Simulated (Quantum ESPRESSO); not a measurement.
# Easy axis of FeI2 with Quantum ESPRESSO

Which axis do the moments of FeI2 prefer, and by how much?

Calculated with Quantum ESPRESSO 7.5; PBEsol; plane waves with PseudoDojo 0.4.1 SR PBEsol standard potentials, then spin–orbit coupling on the fully relativistic files of the same set.

The database entry behind the starting cell has ideal inner coordinates that were not refined, so it need not match the best structure at ambient conditions.

### Step 1. Set-up

The structure is trigonal, space group P-3m1 (No. 164). Conventional cell: a = 4.040 Å, b = 4.040 Å, c = 6.750 Å, α = 90.00°, β = 90.00°, γ = 120.00°. Nearest to Fe lie 6 I at 2.88 Å. I has 3 Fe at 2.88 Å nearest. Farther neighbours and most contacts between anions are not listed.

The cell comes from the Crystallography Open Database.

### Step 2. Collinear run on scalar-relativistic files

Contents of pw.in:

```
&CONTROL
  calculation = 'scf'
  prefix = 'pwscf'
  outdir = './tmp'
  pseudo_dir = './pseudo'
  disk_io = 'low'
/
&SYSTEM
  ibrav = 0
  celldm(1) = 8
  nat = 3
  ntyp = 2
  ecutwfc = 76
  nbnd = 24
  occupations = 'smearing'
  smearing = 'fd'
  degauss = 0.00367493
  nspin = 2
  starting_magnetization(1) = 0.25
  starting_magnetization(2) = 0
/
&ELECTRONS
  conv_thr = 6d-11
  electron_maxstep = 150
  mixing_beta = 0.3
/
ATOMIC_SPECIES
Fe     55.8450 Fe.upf
I     126.9045 I.upf
CELL_PARAMETERS alat
   0.9543116929360    0.0000000000000    0.0000000000000
  -0.4771558464680    0.8264581692137    0.0000000000000
   0.0000000000000    0.0000000000000    1.5944564176530
ATOMIC_POSITIONS crystal
Fe      0.0000000000    0.0000000000    0.0000000000
I       0.3333333333    0.6666666667    0.2500000000
I       0.6666666667    0.3333333333    0.7500000000
K_POINTS automatic
6 6 6 0 0 0
```

On the command line:

```sh
> OMP_NUM_THREADS=1 mpirun -n 4 pw.x -nk 4 -in pw.in > pw.out
```

Numbers of over 12 decimals in the logs are rounded to 6 here.

The program printed:

```text
Program PWSCF v.7.5 starts

     Message from routine setup:
     using ibrav=0 with symmetry is DISCOURAGED, use correct ibrav instead

     K-points division:     npool     =       4
     Subspace diagonalization in iterative solution of the eigenvalue problem:

     G-vector sticks info
     --------------------
     sticks:   dense  smooth     PW     G-vecs:    dense   smooth      PW
     Sum        1225    1225    349                57539    57539    8797

     Using Slab Decomposition

     bravais-lattice index     =            0
     lattice parameter (alat)  =       8.0000  a.u.
     unit-cell volume          =     643.8634 (a.u.)^3
     number of atoms/cell      =            3
     number of atomic types    =            2
     number of electrons       =        30.00
     number of Kohn-Sham states=           24
     kinetic-energy cutoff     =      76.0000  Ry
     charge density cutoff     =     304.0000  Ry
     scf convergence threshold =      6.0E-11
     mixing beta               =       0.3000
     number of iterations used =            8  plain     mixing
     Exchange-correlation= PBESOL
                           (   1   4  10   8   0   0   0)

     celldm(1)=   8.000000  celldm(2)=   0.000000  celldm(3)=   0.000000
     celldm(4)=   0.000000  celldm(5)=   0.000000  celldm(6)=   0.000000

     crystal axes: (cart. coord. in units of alat)
               a(1) = (   0.954312   0.000000   0.000000 )
               a(2) = (  -0.477156   0.826458   0.000000 )
               a(3) = (   0.000000   0.000000   1.594456 )

     reciprocal axes: (cart. coord. in units 2 pi/alat)
               b(1) = (  1.047876  0.604991 -0.000000 )
               b(2) = (  0.000000  1.209983  0.000000 )
               b(3) = (  0.000000 -0.000000  0.627173 )

     PseudoPot. # 1 for Fe read from file:
     Fe.upf
     Pseudo is Norm-conserving + core correction, Zval = 16.0
     Generated using ONCVPSP code by D. R. Hamann
     Using radial grid of 1426 points,  6 beta functions with:
                l(1) =   0
                l(2) =   0
                l(3) =   1
                l(4) =   1
                l(5) =   2
                l(6) =   2

     PseudoPot. # 2 for I  read from file:
     I.upf
     Pseudo is Norm-conserving + core correction, Zval =  7.0
     Generated using ONCVPSP code by D. R. Hamann
     Using radial grid of 1182 points,  6 beta functions with:
                l(1) =   0
                l(2) =   0
                l(3) =   1
                l(4) =   1
                l(5) =   2
                l(6) =   2

     atomic species   valence    mass     pseudopotential
     Fe               16.00    55.84500     Fe( 1.00)
     I                 7.00   126.90450     I ( 1.00)

     Starting magnetic structure
     atomic species   magnetization
     Fe              0.250
     I               0.000

     12 Sym. Ops., with inversion, found

   Cartesian axes

     site n.     atom                  positions (alat units)
         1        Fe     tau(   1) = (   0.0000000   0.0000000   0.0000000  )
         2        I      tau(   2) = (  -0.0000000   0.5509721   0.3986141  )
         3        I      tau(   3) = (   0.4771558   0.2754861   1.1958423  )

     number of k points=    34  Fermi-Dirac smearing, width (Ry)=  0.0037
                       cart. coord. in units 2pi/alat
        k(    1) = (   0.0000000   0.0000000   0.0000000), wk =   0.0046296
        k(    2) = (   0.0000000   0.0000000   0.1045288), wk =   0.0092593
        k(    3) = (   0.0000000   0.0000000   0.2090577), wk =   0.0092593
        k(    4) = (   0.0000000   0.0000000  -0.3135865), wk =   0.0046296
        k(    5) = (   0.0000000   0.2016638   0.0000000), wk =   0.0277778
        [... 29 further k-points ...]

     Dense  grid:    57539 G-vectors     FFT dimensions: (  45,  45,  72)

     Generating pointlists ...
     new r_m :   0.2805 (alat units)  2.2442 (a.u.) for type    1
     new r_m :   0.2805 (alat units)  2.2442 (a.u.) for type    2

     Initial potential from superposition of free atoms

     starting charge      29.9995, renormalised to      30.0000
     Starting wfcs are   18 randomized atomic wfcs +    6 random wfcs

     Self-consistent Calculation

     iteration #  1     ecut=    76.00 Ry     beta= 0.30
     Davidson diagonalization with overlap
     ethr =  1.00E-02,  avg # of iterations =  6.2

     Threshold (ethr) on eigenvalues was too large:
     Diagonalizing with lowered threshold

     Davidson diagonalization with overlap
     ethr =  7.17E-04,  avg # of iterations =  1.4

     total energy              =    -302.16706540 Ry
     estimated scf accuracy    <       0.21430594 Ry

     total magnetization       =     3.81 Bohr mag/cell
     absolute magnetization    =     3.81 Bohr mag/cell

     iteration #  2     ecut=    76.00 Ry     beta= 0.30
     Davidson diagonalization with overlap
     ethr =  7.14E-04,  avg # of iterations =  2.4

     total energy              =    -302.21662430 Ry
     estimated scf accuracy    <       0.19801888 Ry

     total magnetization       =     4.00 Bohr mag/cell
     absolute magnetization    =     4.01 Bohr mag/cell

     iteration #  3     ecut=    76.00 Ry     beta= 0.30
     Davidson diagonalization with overlap
     ethr =  6.60E-04,  avg # of iterations =  1.2

     total energy              =    -302.23697910 Ry
     estimated scf accuracy    <       0.02124208 Ry

     total magnetization       =     4.00 Bohr mag/cell
     absolute magnetization    =     4.00 Bohr mag/cell

     [... further iterations left out ...]

     iteration # 14     ecut=    76.00 Ry     beta= 0.30
     Davidson diagonalization with overlap
     ethr =  3.17E-11,  avg # of iterations =  2.4

     total energy              =    -302.24151959 Ry
     estimated scf accuracy    <          2.1E-09 Ry

     total magnetization       =     4.00 Bohr mag/cell
     absolute magnetization    =     4.02 Bohr mag/cell

     iteration # 15     ecut=    76.00 Ry     beta= 0.30
     Davidson diagonalization with overlap
     ethr =  6.86E-12,  avg # of iterations =  2.0

     total energy              =    -302.24151959 Ry
     estimated scf accuracy    <          3.7E-10 Ry

     total magnetization       =     4.00 Bohr mag/cell
     absolute magnetization    =     4.02 Bohr mag/cell

     iteration # 16     ecut=    76.00 Ry     beta= 0.30
     Davidson diagonalization with overlap
     ethr =  1.23E-12,  avg # of iterations =  2.5

     total energy              =    -302.24151959 Ry
     estimated scf accuracy    <          7.1E-11 Ry

     total magnetization       =     4.00 Bohr mag/cell
     absolute magnetization    =     4.02 Bohr mag/cell

     iteration # 17     ecut=    76.00 Ry     beta= 0.30
     Davidson diagonalization with overlap
     ethr =  2.35E-13,  avg # of iterations =  2.1

     Magnetic moment per site  (integrated on atomic sphere of radius R)
     atom   1 (R=0.281)  charge= 14.6775  magn=  3.4856
     atom   2 (R=0.281)  charge=  4.5175  magn=  0.1575
     atom   3 (R=0.281)  charge=  4.5175  magn=  0.1575

     End of self-consistent calculation

     [... lines left out ...]
     the Fermi energy is     5.8834 ev

!    total energy              =    -302.24151959 Ry
     estimated scf accuracy    <          4.5E-11 Ry
     smearing contrib. (-TS)   =      -0.00225983 Ry
     internal energy E=F+TS    =    -302.23925976 Ry

     The total energy is F=E-TS. E is the sum of the following terms:
     one-electron contribution =    -244.88394235 Ry
     hartree contribution      =     130.96584422 Ry
     xc contribution           =     -50.98108349 Ry
     ewald contribution        =    -137.34007813 Ry

     total magnetization       =     4.00 Bohr mag/cell
     absolute magnetization    =     4.02 Bohr mag/cell

     convergence has been achieved in  17 iterations

=------------------------------------------------------------------------------=
   JOB DONE.
=------------------------------------------------------------------------------=
```

Run time: 77 s. Hardware: 4 MPI ranks of Arm Neoverse V2, shared host; peak memory 0.6 GiB.

Spin moment in the atom's sphere by atom:

```tsv
atom	spin moment in the atom's sphere (μB)
Fe1	3.49
I2	0.16
I3	0.16
```

Numbers from this step:

```yaml
smearing_term_ts: 0.03075 eV
magnetization: 4 μB
absolute_magnetization: 4.02 μB
final_state: ferromagnetic
```

### Step 3. One pass along [001] on 4×4×4

Each pass runs in a folder of its own that holds a copy of a collinear save from that input. The collinear spin density is turned to the axis, and its potential is diagonalised once with spin–orbit coupling on fully relativistic PseudoDojo files; the sums over occupied states, with the smearing term, are then compared.

Contents of pass.in:

```
&CONTROL
  calculation = 'nscf'
  prefix = 'pwscf'
  outdir = './tmp'
  pseudo_dir = './pseudo_fr'
  disk_io = 'nowf'
/
&SYSTEM
  ibrav = 0
  celldm(1) = 8
  nat = 3
  ntyp = 2
  ecutwfc = 76
  nbnd = 44
  occupations = 'smearing'
  smearing = 'fd'
  degauss = 0.00367493
  noncolin = .true.
  lspinorb = .true.
  lforcet = .true.
  starting_magnetization(1) = 0.25
  angle1(1) = 0
  angle2(1) = 0
  starting_magnetization(2) = 0
  angle1(2) = 0
  angle2(2) = 0
/
&ELECTRONS
  conv_thr = 6d-11
  electron_maxstep = 150
  mixing_beta = 0.3
  startingpot = 'file'
  startingwfc = 'random'
  diago_thr_init = 1d-09
  diago_full_acc = .true.
/
ATOMIC_SPECIES
Fe     55.8450 Fe.upf
I     126.9045 I.upf
CELL_PARAMETERS alat
   0.9543116929360    0.0000000000000    0.0000000000000
  -0.4771558464680    0.8264581692137    0.0000000000000
   0.0000000000000    0.0000000000000    1.5944564176530
ATOMIC_POSITIONS crystal
Fe      0.0000000000    0.0000000000    0.0000000000
I       0.3333333333    0.6666666667    0.2500000000
I       0.6666666667    0.3333333333    0.7500000000
K_POINTS automatic
4 4 4 0 0 0
```

On the command line:

```sh
> OMP_NUM_THREADS=1 mpirun -n 4 pw.x -nk 4 -in pass.in > pass.out
```

The program printed:

```text
[banner, memory and clock lines left out]
Program PWSCF v.7.5 starts

     Fixed quantization axis for GGA:     0.000000    0.000000    1.000000
     Message from routine setup:
     using ibrav=0 with symmetry is DISCOURAGED, use correct ibrav instead

     bravais-lattice index     =            0
     lattice parameter (alat)  =       8.0000  a.u.
     unit-cell volume          =     643.8634 (a.u.)^3
     number of atoms/cell      =            3
     number of atomic types    =            2
     number of electrons       =        30.00
     number of Kohn-Sham states=           44
     kinetic-energy cutoff     =      76.0000  Ry
     charge density cutoff     =     304.0000  Ry
     Exchange-correlation= PBESOL
                           (   1   4  10   8   0   0   0)
     Noncollinear calculation with spin-orbit

     [... lines left out ...]
     PseudoPot. # 1 for Fe read from file:
     Fe.upf
     Pseudo is Norm-conserving + core correction, Zval = 16.0

     PseudoPot. # 2 for I  read from file:
     I.upf
     Pseudo is Norm-conserving + core correction, Zval =  7.0

     atomic species   valence    mass     pseudopotential
     Fe               16.00    55.84500     Fe( 1.00)
     I                 7.00   126.90450     I ( 1.00)

     12 Sym. Ops., with inversion, found

   Cartesian axes

     site n.     atom                  positions (alat units)
         1        Fe     tau(   1) = (   0.0000000   0.0000000   0.0000000  )
         2        I      tau(   2) = (  -0.0000000   0.5509721   0.3986141  )
         3        I      tau(   3) = (   0.4771558   0.2754861   1.1958423  )

     number of k points=    13  Fermi-Dirac smearing, width (Ry)=  0.0037

     Dense  grid:    57539 G-vectors     FFT dimensions: (  45,  45,  72)

     Generating pointlists ...
     new r_m :   0.2805 (alat units)  2.2442 (a.u.) for type    1
     new r_m :   0.2805 (alat units)  2.2442 (a.u.) for type    2
     Message from routine read_rhog:
     some spin components not found

 -----------
Spin angles Theta, Phi (degree) =   0.0000  0.0000
 -----------

     The potential is recalculated from file :
     [... lines left out ...]
     Starting wfcs are random

     Band Structure Calculation
     Davidson diagonalization with overlap

     ethr =  1.00E-09,  avg # of iterations = 48.2

     End of band structure calculation

------
 eband, Ef (eV) =   -423.554938        5.934908
------
     [... lines left out ...]
     the Fermi energy is     5.9349 ev
     (compare with:     5.8834 eV, computed in scf)
```

It took 52 s on 4 MPI ranks; peak memory 0.55 GiB; 3.4 min of CPU time.

### Step 4. One pass along [100] on 4×4×4

Edit pass.in of step 3 so:

```diff
@@ -21,6 +21,6 @@
   starting_magnetization(1) = 0.25
-  angle1(1) = 0
+  angle1(1) = 90
   angle2(1) = 0
   starting_magnetization(2) = 0
-  angle1(2) = 0
+  angle1(2) = 90
   angle2(2) = 0
```

The program printed:

```text
     [... lines left out ...]
Program PWSCF v.7.5 starts
     [... lines left out ...]
     number of atoms/cell      =            3
     [... lines left out ...]
     number of electrons       =        30.00
     number of Kohn-Sham states=           44
     kinetic-energy cutoff     =      76.0000  Ry
     charge density cutoff     =     304.0000  Ry
     [... lines left out ...]
     Noncollinear calculation with spin-orbit
     [... lines left out ...]
      4 Sym. Ops., with inversion, found
     [... lines left out ...]
     number of k points=    24  Fermi-Dirac smearing, width (Ry)=  0.0037
     [... lines left out ...]
Spin angles Theta, Phi (degree) =  90.0000  0.0000
     [... lines left out ...]
 eband, Ef (eV) =   -423.553901        5.937640
     [... lines left out ...]
     the Fermi energy is     5.9376 ev
     (compare with:     5.8834 eV, computed in scf)
```

Wall time 77 s (4 MPI ranks); peak memory 0.55 GiB.

### Step 5. One pass along [001] on 8×8×8

Edit pass.in of step 4 so:

```diff
@@ -21,6 +21,6 @@
   starting_magnetization(1) = 0.25
-  angle1(1) = 90
+  angle1(1) = 0
   angle2(1) = 0
   starting_magnetization(2) = 0
-  angle1(2) = 90
+  angle1(2) = 0
   angle2(2) = 0
@@ -48,2 +48,2 @@
 K_POINTS automatic
-4 4 4 0 0 0
+8 8 8 0 0 0
```

The program printed:

```text
     [... lines left out ...]
Program PWSCF v.7.5 starts
     [... lines left out ...]
     number of atoms/cell      =            3
     [... lines left out ...]
     number of electrons       =        30.00
     number of Kohn-Sham states=           44
     kinetic-energy cutoff     =      76.0000  Ry
     charge density cutoff     =     304.0000  Ry
     [... lines left out ...]
     Noncollinear calculation with spin-orbit
     [... lines left out ...]
     12 Sym. Ops., with inversion, found
     [... lines left out ...]
     number of k points=    65  Fermi-Dirac smearing, width (Ry)=  0.0037
     [... lines left out ...]
Spin angles Theta, Phi (degree) =   0.0000  0.0000
     [... lines left out ...]
 eband, Ef (eV) =   -423.576575        5.901933
     [... lines left out ...]
     the Fermi energy is     5.9019 ev
     (compare with:     5.8834 eV, computed in scf)
```

Wall time 3.8 min (4 MPI ranks); peak memory 0.55 GiB; 15 min of CPU time.

### Step 6. One pass along [100] on 8×8×8

Edit pass.in of step 5 so:

```diff
@@ -21,6 +21,6 @@
   starting_magnetization(1) = 0.25
-  angle1(1) = 0
+  angle1(1) = 90
   angle2(1) = 0
   starting_magnetization(2) = 0
-  angle1(2) = 0
+  angle1(2) = 90
   angle2(2) = 0
```

The program printed:

```text
     [... lines left out ...]
Program PWSCF v.7.5 starts
     [... lines left out ...]
     number of atoms/cell      =            3
     [... lines left out ...]
     number of electrons       =        30.00
     number of Kohn-Sham states=           44
     kinetic-energy cutoff     =      76.0000  Ry
     charge density cutoff     =     304.0000  Ry
     [... lines left out ...]
     Noncollinear calculation with spin-orbit
     [... lines left out ...]
      4 Sym. Ops., with inversion, found
     [... lines left out ...]
     number of k points=   150  Fermi-Dirac smearing, width (Ry)=  0.0037
     [... lines left out ...]
Spin angles Theta, Phi (degree) =  90.0000  0.0000
     [... lines left out ...]
     the Fermi energy is     5.9036 ev
     (compare with:     5.8834 eV, computed in scf)
```

Wall time 8.4 min (4 MPI ranks); peak memory 0.55 GiB; 34 min of CPU time.

### Step 7. The smearing term

The sum of energies times occupations is what pw.x prints as eband (for fewer than 100 k points). With Fermi–Dirac smearing the quantity to compare holds −TS as well, computed here from the energies and weights in the run's XML file (meV a cell, from the first axis, mesh 8×8×8):

```tsv
axis	plain sum	−TS	free energy
[001]	0.0000	0.0000	0.0000
[100]	0.1269	-0.1017	0.0252
```

(Part 1 of 2 ends here.)

[Logs and program files are shortened in this print: banners, set-up blocks, solver, clock and traceback lines can be left out without a mark of their own.]

[Logs are printed without paths, hosts, clocks, repeated set-up lines and the standing remarks that a program may print on its own settings, such as how far it seeks lower states.]

[Hosts, paths, dates, database ids (printed as entryN), source tags and the programs' standing remarks are cut or masked in the printed files.]

[Where a cell is said to come from a database of computed structures, the database is the Materials Project.]
